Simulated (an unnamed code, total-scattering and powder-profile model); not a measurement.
# Cell from a noisy scan: RbTi2

Simulated profile: kinematic lines, pseudo-Voigt shape with a Gaussian part from the instrument and a Lorentzian part 0.9λ/(D cos θ) + 4ε tan θ from the sample; no absorption or asymmetry.

Set-up: Cu Kα1+Kα2 X-rays, λ = 1.5406 Å (Kα1); 5° to 80° in steps of 0.02°; instrument width H² = U tan²θ + V tan θ + W with U = 0.00563, V = -0.00583, W = 0.0073 deg²; strongest peak 10000 counts, Poisson noise, background 0.5 % of it at low angle. The phase is pure RbTi2. The structure is made up (other elements in a known structure type) and was relaxed with DFT (r2SCAN) in that symmetry; it need not be stable. Peaks picked from the smoothed scan:

```csv
2θ (°),height,FWHM (°)
12.300,3.0,0.130
24.760,100.0,0.171
27.754,44.0,0.177
35.302,19.4,0.205
37.535,67.6,0.214
45.469,7.2,0.259
50.794,15.0,0.266
52.450,17.8,0.286
57.291,17.7,0.311
58.876,5.2,0.312
63.363,4.0,0.346
70.500,3.5,0.378
74.648,5.9,0.399
75.980,3.2,0.415
```

Picked widths are read at half the prominence, so those of peaks with close neighbours or at the end of the range are artefacts. Each line has a Kα2 partner, which isn't picked apart here.

Q: What cell do the peaks give, and how far can it be trusted?

On tetragonal axes (1/d² = (h² + k²)/a² + l²/c²) the peaks free of neighbours at other d are 12.300° = 001, 27.754° = 101, 35.302° = 102, 37.535° = 111, 45.469° = 103, 52.450° = 113, 58.876° = 211, 63.363° = 212, 75.980° = 115. Least squares on the picked positions gives a = 3.5913 Å, c = 7.1907 Å, r.m.s. 0.0076° in 2θ. The other picked peaks are weak, overlap or lie at the end of the range, and are left out of the fit. Where Kα1 and Kα2 aren't resolved the maximum lies above the Kα1 position, which biases the cell low.

The simulation used a = 3.5923 Å, c = 7.1924 Å in P4/mmm, with crystallites of 200 nm and microstrain 0.001; 21 lines above 0.2 % of the strongest lie in the range and 14 maxima were picked. The fitted edges miss the true ones by up to 0.0017 Å.

In the true structure no condition holds for general hkl: the lattice is primitive. The space group sets no further condition on zones or rows. Absences alone leave P4, P-4, P4/m, P422, P4mm, P-42m, P-4m2 and P4/mmm; intensities must choose among them. The listed lines don't settle it: they also obey conditions that the true group lacks (for one, hk0: h+k=2n), since the lines that break them are weak, overlapped or out of range. Groups such as P4/n, P4/nmm, P42_12 and P-42_1m, each with conditions of its own, can't be excluded from this list.

Measured cost: 25 s on 4 threads of AMD EPYC 9R45 (Zen 5), shared host (unnamed code, cell relaxation, r2SCAN, RbTi2, 3 atoms, k-mesh 5×5×7, cutoff 500 eV).

[Logs are printed without paths, hosts, clocks, repeated set-up lines and the standing remarks that a program may print on its own settings, such as how far it seeks lower states.]

[A formula made up here can match a known compound.]
